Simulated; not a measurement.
# What SnPt (model cell, started as CsCl type) distorts into

Which phase does SnPt (model cell, started as CsCl type) fall into along its unstable mode, and how much energy does it gain?

Program: an electronic-structure code. Level of theory: DFT PBE, scalar-relativistic, plane waves, PAW. Results are calculated unless marked as measured.

Most raw output is cut from this account.

The structure was built from a prototype and need not be the compound's stable phase.

## (1) Starting point

It takes space group Pm-3m (No. 221, cubic). The conventional cell has a = 3.381 Å, b = 3.381 Å, c = 3.381 Å, α = 90.00°, β = 90.00°, γ = 90.00°. Pt has 8 Sn at 2.93 Å nearest. Sn has 8 Pt at 2.93 Å nearest. Farther neighbours are not listed.

## (2) The dispersion

The cell comes from relaxations at this level that are not shown. Stability and thermal properties need the whole zone. Linear response on a 4×4×4 q mesh gives force constants as far as a supercell of that size would.

Contents of input.yaml:

```yaml
crystal:
  lattice:
    - [3.3808514485, 0.0, 0.0]
    - [0.0, 3.3808514485, 0.0]
    - [0.0, 0.0, 3.3808514485]
  atoms:
    - { symbol: Pt, position: [0.0, 0.0, 0.0] }
    - { symbol: Sn, position: [0.5, 0.5, 0.5] }
kpoints:
  mp_grid: { grid: [12, 12, 12] }
hamiltonian:
  xc: pbe
scf:
  occupations: { method: methfessel_paxton, width: 0.15 }
output:
  eigenvalues: true
phonons:
  method: dfpt
  qmesh: [4, 4, 4]
  temperatures: { t_max: 1000, t_step: 50 }
  qpath:
    path:
      - [[0.0, 0.0, 0.0], [0.0, 0.5, 0.0], [0.5, 0.5, 0.0], [0.0, 0.0, 0.0], [0.5, 0.5, 0.5], [0.0, 0.5, 0.0]]
      - [[0.5, 0.5, 0.5], [0.5, 0.5, 0.0]]
    npoints: 10
```

Launch:

```sh
dft run input.yaml --threads 4 --pin off --max-ram 7168MiB --backend cpu --events-out ev --progress --plain --runs-dir out
```

Run time: 7.3 min. Hardware: 4 threads of Intel Xeon Platinum 8259CL at 2.50GHz (Skylake/Cascade Lake), shared host; peak memory 2.1 GiB.

Numbers from this step:

```yaml
volume_per_atom: 19.32 Å³
gap_on_the_k_mesh: 0 eV
sum_rule_residual_before_enforcement: 1.65e-4 eV/Å²
lowest_frequency_on_the_path: -44.95 cm⁻¹
point_group: m-3m
highest_frequency_on_the_path_or_at_a_solved_wavevector: 156 cm⁻¹
highest_optical_mode_at_the_zone_centre_no_lo_to_term: 72.75 cm⁻¹
lowest_optical_zone_centre_mode: 72.75 cm⁻¹
lowest_mode_on_the_q_mesh_acoustic_modes_at_gamma_apart: -44.95 cm⁻¹
```

Frequencies (cm⁻¹) solved at each irreducible wavevector; negative means imaginary. Frequencies by wavevector, by row:

| q in reciprocal lattice units | star | mode 1 | mode 2 | mode 3 | mode 4 | mode 5 | mode 6 |
| --- | --- | --- | --- | --- | --- | --- | --- |
| 0 0 0 | 1 | 0 | 0 | 0 | 72.8 | 72.8 | 72.8 |
| 0 0 0.25 | 6 | 20.3 | 20.3 | 39 | 76.7 | 76.7 | 116.5 |
| 0 0 -0.5 | 3 | 39.2 | 44.7 | 44.7 | 71.3 | 71.3 | 155.9 |
| 0 0.25 0.25 | 12 | 11.2 | 26.3 | 40.4 | 69.7 | 106.6 | 121.3 |
| 0 0.25 -0.5 | 12 | -32.7 | 37.5 | 43.5 | 63 | 110.2 | 143.9 |
| 0 -0.5 -0.5 | 3 | -45 | -45 | -12.3 | 53.4 | 131.6 | 131.6 |
| 0.25 0.25 0.25 | 8 | 12.9 | 31.1 | 31.1 | 109.8 | 109.8 | 118.8 |
| 0.25 0.25 -0.5 | 12 | -38.3 | 16.5 | 53.2 | 102.6 | 108.2 | 135.2 |
| 0.25 -0.5 -0.5 | 6 | 23.5 | 23.5 | 45.1 | 96.2 | 131.5 | 131.5 |
| -0.5 -0.5 -0.5 | 1 | 59.3 | 59.3 | 59.3 | 121.5 | 121.5 | 121.5 |

Interpolated from a 4×4×4 q mesh. The phonon branches at the labelled points (cm⁻¹):

| point | branch 1 | branch 2 | branch 3 | branch 4 | branch 5 | branch 6 |
| --- | --- | --- | --- | --- | --- | --- |
| Γ | 0 | 0 | 0 | 73 | 73 | 73 |
| halfway | 20 | 20 | 39 | 77 | 77 | 116 |
| X | 39 | 45 | 45 | 71 | 71 | 156 |
| halfway | -33 | 38 | 44 | 63 | 110 | 144 |
| M | -45 | -45 | -12 | 53 | 132 | 132 |
| halfway | 11 | 26 | 40 | 70 | 107 | 121 |
| Γ | 0 | 0 | 0 | 73 | 73 | 73 |
| halfway | 13 | 31 | 31 | 110 | 110 | 119 |
| R | 59 | 59 | 59 | 122 | 122 | 122 |
| halfway | -38 | 16 | 53 | 103 | 108 | 135 |
| X | 39 | 45 | 45 | 71 | 71 | 156 |
| jump to R | 59 | 59 | 59 | 122 | 122 | 122 |
| halfway | 24 | 24 | 45 | 96 | 132 | 132 |
| M | -45 | -45 | -12 | 53 | 132 | 132 |

Symmetry leaves 10 wavevectors to solve. The lowest mode among them, the acoustic zeros apart, lies at q = (0, -0.5, -0.5) and is imaginary, 45.0i cm⁻¹, so the energy falls along it.

## (3) The mode frozen in, largest atomic shift 0 Å

The mode followed lies at q = (0.25, 0.25, -0.5) with frequency 38.3i cm⁻¹, one of the unstable modes though not the softest. At small amplitude the distorted cell has space group no. 63 by a symmetry search on the positions. The undistorted cell that holds it gives the zero of energy on the same k mesh.

System of this step: SnPt (model cell, started as CsCl type). Symmetry: Pm-3m, No. 221, cubic system. Conventional cell: a = 3.381 Å, b = 3.381 Å, c = 3.381 Å, α = 90.00°, β = 90.00°, γ = 90.00°. Nearest to Pt lie 8 Sn at 2.93 Å. Sn has 8 Pt at 2.93 Å nearest. Farther neighbours are not listed.

Contents of input.yaml:

```yaml
crystal:
  lattice:
    - [-3.3808514485, 3.3808514485, 0.0]
    - [-3.3808514485, -3.3808514485, -3.3808514485]
    - [-3.3808514485, -3.3808514485, 3.3808514485]
  atoms:
    - { symbol: Pt, position: [0.0, 0.5, 0.5] }
    - { symbol: Pt, position: [0.5, 0.25, 0.25] }
    - { symbol: Pt, position: [0.0, 1.0, 1.0] }
    - { symbol: Pt, position: [0.5, 0.75, 0.75] }
    - { symbol: Sn, position: [0.5, 0.25, 0.75] }
    - { symbol: Sn, position: [0.0, 0.0, 0.5] }
    - { symbol: Sn, position: [0.5, 0.75, 0.25] }
    - { symbol: Sn, position: [0.0, 0.5, 0.0] }
kpoints:
  mp_grid: { grid: [8, 6, 6] }
hamiltonian:
  xc: pbe
scf:
  occupations: { method: methfessel_paxton, width: 0.15 }
output:
  forces: true
  stress: true
  eigenvalues: true
```

Run time: 12 s. Hardware: 4 threads; peak memory 0.95 GiB.

This step gave:

* pressure: -0.1094 GPa
* energy from the undistorted cell: 0 meV/atom

The run ends at a pressure of -0.11 GPa.

## (4) The mode frozen in, largest atomic shift 0.14 Å

The atoms are moved along the unstable eigenvector, the largest shift by 0.14 Å, with the cell fixed.

input.yaml, the sections that differ from step 3:

```yaml
crystal:
  lattice:
    - [-3.3808514485, 3.3808514485, 0.0]
    - [-3.3808514485, -3.3808514485, -3.3808514485]
    - [-3.3808514485, -3.3808514485, 3.3808514485]
  atoms:
    - { symbol: Pt, position: [0.0, 0.4792951565, 0.5207048435] }
    - { symbol: Pt, position: [0.5, 0.2292951565, 0.2707048435] }
    - { symbol: Pt, position: [0.0, 1.0207048435, 0.9792951565] }
    - { symbol: Pt, position: [0.5, 0.7707048435, 0.7292951565] }
    - { symbol: Sn, position: [0.5, 0.2592831374, 0.7592831374] }
    - { symbol: Sn, position: [0.0, -0.0092831374, 0.4907168626] }
    - { symbol: Sn, position: [0.5, 0.7407168626, 0.2407168626] }
    - { symbol: Sn, position: [0.0, 0.5092831374, 0.0092831374] }
# kpoints, hamiltonian, scf, output: as in step 3
```

It took 13 s on 4 threads; peak memory 0.97 GiB; 42 s of CPU time.

This step gave:

```
pressure                         : 0.3954 GPa
energy from the undistorted cell : -2.862 meV/atom
```

The energy, extrapolated to zero smearing, is -2.86 meV/atom against the undistorted cell.

The run ends at a pressure of 0.40 GPa, with forces up to 0.080 eV/Å.

## (5) Energy along the mode, all amplitudes (two of the runs are shown above)

An imaginary frequency means negative curvature, so the energy should fall and then rise again as anharmonic terms take over.

This step gave:

```
depth at the lowest point sampled  : 2.862 meV/atom
largest atomic shift at that point : 0.14 Å
```

Energy from the parent against largest atomic shift:

| largest atomic shift (Å) | energy from the parent (meV/atom) |
| --- | --- |
| 0.000 | 0 |
| 0.040 | -0.482 |
| 0.080 | -1.38 |
| 0.140 | -2.86 |
| 0.220 | -0.969 |
| 0.320 | 23.4 |

Displacement at unit largest shift by atom:

| atom | x (Å) | y (Å) | z (Å) | size |
| --- | --- | --- | --- | --- |
| Pt1 | 0.00 | 0.00 | 1.00 | 1.00 |
| Pt2 | 0.00 | 0.00 | 1.00 | 1.00 |
| Pt3 | 0.00 | 0.00 | -1.00 | 1.00 |
| Pt4 | 0.00 | 0.00 | -1.00 | 1.00 |
| Sn5 | -0.45 | -0.45 | 0.00 | 0.63 |
| Sn6 | 0.45 | 0.45 | 0.00 | 0.63 |
| Sn7 | 0.45 | 0.45 | 0.00 | 0.63 |
| Sn8 | -0.45 | -0.45 | 0.00 | 0.63 |

The lowest of the steps tried is at 0.14 Å, 2.86 meV/atom below the parent; the bottom of the well need not coincide with a step.

## (6) Relaxing from the distorted cell

Starting from the lowest point found, all atoms and the cell are let go, so that strain and other modes of the same symmetry can join in.

input.yaml, as its differences from that of step 4:

```diff
@@ -24 +24,6 @@
   eigenvalues: true
+relax:
+  adjacent_minimum: "off"
+  f_tol: 0.002
+  max_steps: 120
+  cell: { stress_tol: 0.03 }
```

Elapsed: 2.1 min, on 4 threads; peak memory 1 GiB; 6.8 min of CPU time.

Step by step:

| step | energy less that of the first step (eV) | largest force component (eV/Å) | pressure (GPa) | volume (Å³) |
| --- | --- | --- | --- | --- |
| 1 | 0.0000 | 0.0566 | 0.40 | 154.57 |
| 2 | -0.0293 | 0.1187 | -0.73 | 156.09 |
| 3 | -0.1078 | 0.1370 | 1.40 | 153.54 |
| 4 | -0.1394 | 0.1805 | 5.38 | 150.66 |
| 5 | -0.1849 | 0.2493 | -2.43 | 160.67 |
| 6 | -0.2526 | 0.0099 | -0.02 | 156.85 |
| 7 | -0.2532 | 0.0108 | -0.12 | 156.90 |
| 8 | -0.2534 | 0.0015 | 0.00 | 156.78 |
| 9* | -0.2549 | 0.0017 | -0.01 | 156.78 |

Relaxation steps marked * repeat the geometry before them on a plane-wave basis chosen anew for their cell, so energy and pressure can jump there.

Forces are held to the 8 operations that the run works with; a distortion that breaks them can't arise in this run.

| conventional cell, symmetrised | before | after | change |
| --- | --- | --- | --- |
| a (Å) | 6.762 | 6.835 | +1.1 % |
| b (Å) | 9.562 | 9.104 | -4.8 % |
| c (Å) | 4.781 | 5.039 | +5.4 % |
| volume (Å³/atom) | 19.32 | 19.60 | +1.4 % |

The atoms that moved most (Å, as changes of fractional coordinates times the final cell):

| atom | dx | dy | dz | length |
| --- | --- | --- | --- | --- |
| Sn6 | 0.210 | 0.210 | 0.000 | 0.297 |
| Sn5 | -0.210 | -0.210 | 0.000 | 0.297 |
| Pt4 | -0.169 | -0.169 | -0.130 | 0.272 |
| Pt1 | 0.169 | 0.169 | 0.130 | 0.272 |
| Pt3 | 0.169 | 0.169 | -0.130 | 0.272 |
| Pt2 | -0.169 | -0.169 | 0.130 | 0.272 |

Numbers from this step:

```yaml
pressure: -0.005231 GPa
volume_per_atom: 19.60 Å³
```

The distorted start has space group Cmcm; the relaxation ends in Cmcm.

## (7) Modes of the new phase, k-mesh 8×6×6

A relaxed structure may still be a saddle point, so its zone-centre modes are computed. No field response is asked, since the mesh shows no gap.

Contents of input.yaml:

```yaml
crystal:
  lattice:
    - [-3.5632716852, 3.5632716852, 0.0]
    - [-3.21876756, -3.21876756, -3.4173582516]
    - [-3.21876756, -3.21876756, 3.4173582516]
  atoms:
    - { symbol: Pt, position: [0.0, 0.4340463411, 0.5135709343] }
    - { symbol: Pt, position: [0.5, 0.2364290657, 0.3159536589] }
    - { symbol: Pt, position: [0.0, 1.0135709343, 0.9340463411] }
    - { symbol: Pt, position: [0.5, 0.8159536589, 0.7364290657] }
    - { symbol: Sn, position: [0.5, 0.2919179333, 0.7919179333] }
    - { symbol: Sn, position: [0.0, -0.0419179333, 0.4580820667] }
    - { symbol: Sn, position: [0.5, 0.7411753425, 0.2411753425] }
    - { symbol: Sn, position: [0.0, 0.5088246575, 0.0088246575] }
kpoints:
  mp_grid: { grid: [8, 6, 6] }
hamiltonian:
  xc: pbe
scf:
  occupations: { method: methfessel_paxton, width: 0.15 }
output:
  eigenvalues: true
phonons:
  method: dfpt
```

Elapsed: 8.7 min, on 4 threads; peak memory 4.5 GiB; 27 min of CPU time.

Numbers from this step:

- sum-rule residual before enforcement: 1.12e-4 eV/Å²
- point group: mmm
- highest optical mode at the zone centre (no LO-TO term): 150.3 cm⁻¹
- lowest optical zone-centre mode: -44.54 cm⁻¹

Patterns of degenerate modes are one choice out of their space. The modes at Γ (shares of kinetic energy by element, %) (negative means imaginary):

| mode | frequency (cm⁻¹) | symmetry | Pt % | Sn % |
| --- | --- | --- | --- | --- |
| 1 | -44.5 | B1g | 61 | 39 |
| 2 | -40.8 | B1u | 33 | 67 |
| 3 | 0.0 | acoustic | 62 | 38 |
| 4 | 0.0 | acoustic | 62 | 38 |
| 5 | 0.0 | acoustic | 62 | 38 |
| 6 | 26.2 | B2g | 100 | 0 |
| 7 | 30.0 | B3g | 67 | 33 |
| 8 | 49.6 | B3u | 90 | 10 |
| 9 | 52.0 | B1g | 77 | 23 |
| 10 | 53.7 | Ag | 78 | 22 |
| 11 | 64.0 | Au | 100 | 0 |
| 12 | 71.6 | Ag | 56 | 44 |
| 13 | 79.7 | B1g | 44 | 56 |
| 14 | 80.4 | B2u | 70 | 30 |
| 15 | 83.1 | B3g | 24 | 76 |
| 16 | 88.9 | B3u | 37 | 63 |
| 17 | 106.1 | B1u | 5 | 95 |
| 18 | 112.4 | B2u | 39 | 61 |
| 19 | 126.1 | B3u | 11 | 89 |
| 20 | 130.3 | B1g | 18 | 82 |
| 21 | 131.1 | B3g | 9 | 91 |
| 22 | 139.6 | B2u | 29 | 71 |
| 23 | 140.4 | Ag | 47 | 53 |
| 24 | 150.3 | Ag | 19 | 81 |

Displacements in mode 1 (-44.5 cm⁻¹), the largest set to 1:
```
Pt1  0.10  0.10 -0.80
Pt2  0.10  0.10  0.80
Pt3 -0.10 -0.10 -0.80
Pt4 -0.10 -0.10  0.80
Sn5  0.00  0.00  0.64
Sn6  0.00  0.00 -0.64
Sn7  0.00  0.00  1.00
Sn8  0.00  0.00 -1.00
```

Displacements in mode 24 (150.3 cm⁻¹), the largest set to 1:
```
Pt1  0.28  0.28 -0.17
Pt2 -0.28 -0.28 -0.17
Pt3  0.28  0.28  0.17
Pt4 -0.28 -0.28  0.17
Sn5  0.54  0.54  0.00
Sn6 -0.54 -0.54  0.00
Sn7  1.00  1.00  0.00
Sn8 -1.00 -1.00  0.00
```

Before it was imposed, the acoustic sum rule was missed by 1.1e-4 eV/Å². Small misses are needed for a sound result but don't prove that mesh and cutoff are converged. The lowest optical mode is imaginary, 44.5i cm⁻¹, so the energy falls along it.

## (8) The phases reached

The phases reached along the modes that were followed are set side by side.

Energies are those of the first relaxation, on the mesh of the frozen mode; space group, volume and gap are those of the last relaxation. Phases, by row:

| mode frozen in | space group | energy from parent (meV/atom) | volume (Å³/atom) | gap on mesh (eV) | lowest zone-centre optical mode (cm⁻¹) | largest shift (Å) |
| --- | --- | --- | --- | --- | --- | --- |
| parent | Pm-3m | 0 | 19.32 | 0 | – | – |
| q = (0, -0.5, -0.5), 45i cm⁻¹ | Pmma | -12.15 | 19.44 | 0 | 17.6 | 0.244 |
| q = (0, -0.5, -0.5), 45i cm⁻¹ | Cmmm | -7.53 | 19.38 | 0 | -48.1 | 0.181 |
| q = (0, -0.5, -0.5), 45i cm⁻¹ | Pmma | -12.16 | 19.45 | 0 | 17.8 | 0.244 |
| q = (0.25, 0.25, -0.5), 38i cm⁻¹ | Cmcm | -34.94 | 19.6 | 0 | -44.5 | 0.382 |

## (9) Outcome

| Property | Result |
| --- | --- |
| unstable mode of the parent | q = (0.25, 0.25, -0.5), 38i cm⁻¹ |
| depth at the lowest point sampled | 2.86 meV/atom |
| largest atomic shift at that point | 0.14 Å |
| space group reached (within 0.01 Å) | Cmcm |
| energy gained over the parent (first relaxation, on the mesh of the frozen mode) | 34.9 meV/atom |
| volume per atom, phase reached | 19.6 Å³ |
| lowest optical zone-centre mode, phase reached | -44.5 cm⁻¹ |
| highest optical mode at the zone centre (no LO-TO term), phase reached | 150 cm⁻¹ |

**Reading.** Along this mode the structure falls into Cmcm, 34.9 meV/atom below the parent. At the parent's cell the well is 2.862 meV/atom deep on the steps tried, with its lowest point at a shift of 0.14 Å. Relaxing atoms and cell changes the gain by +32.07 meV/atom against the lowest step (energies at zero smearing). Most of the total comes from this relaxation. The new phase still has an imaginary mode at the zone centre of its cell, so it is a saddle point on the way to a lower structure. Of the 4 patterns followed to their end from this parent, this one reaches the lowest energy. Each path keeps the symmetry of its pattern, so a lower phase may lie along a pattern not tried. With no gap, or one that is small against the smearing, the frequencies hang on the k mesh and the smearing, most of all near Kohn anomalies. Spin-orbit coupling is left out, which can matter for the heavy elements here. The starting cell was built on a prototype and not taken from a measurement, so the phase need not exist.

[Logs are printed without paths, hosts, clocks, repeated set-up lines and the standing remarks that a program may print on its own settings, such as how far it seeks lower states.]

[Hosts, paths, dates, database ids (printed as entryN), source tags and the programs' standing remarks are cut or masked in the printed files.]
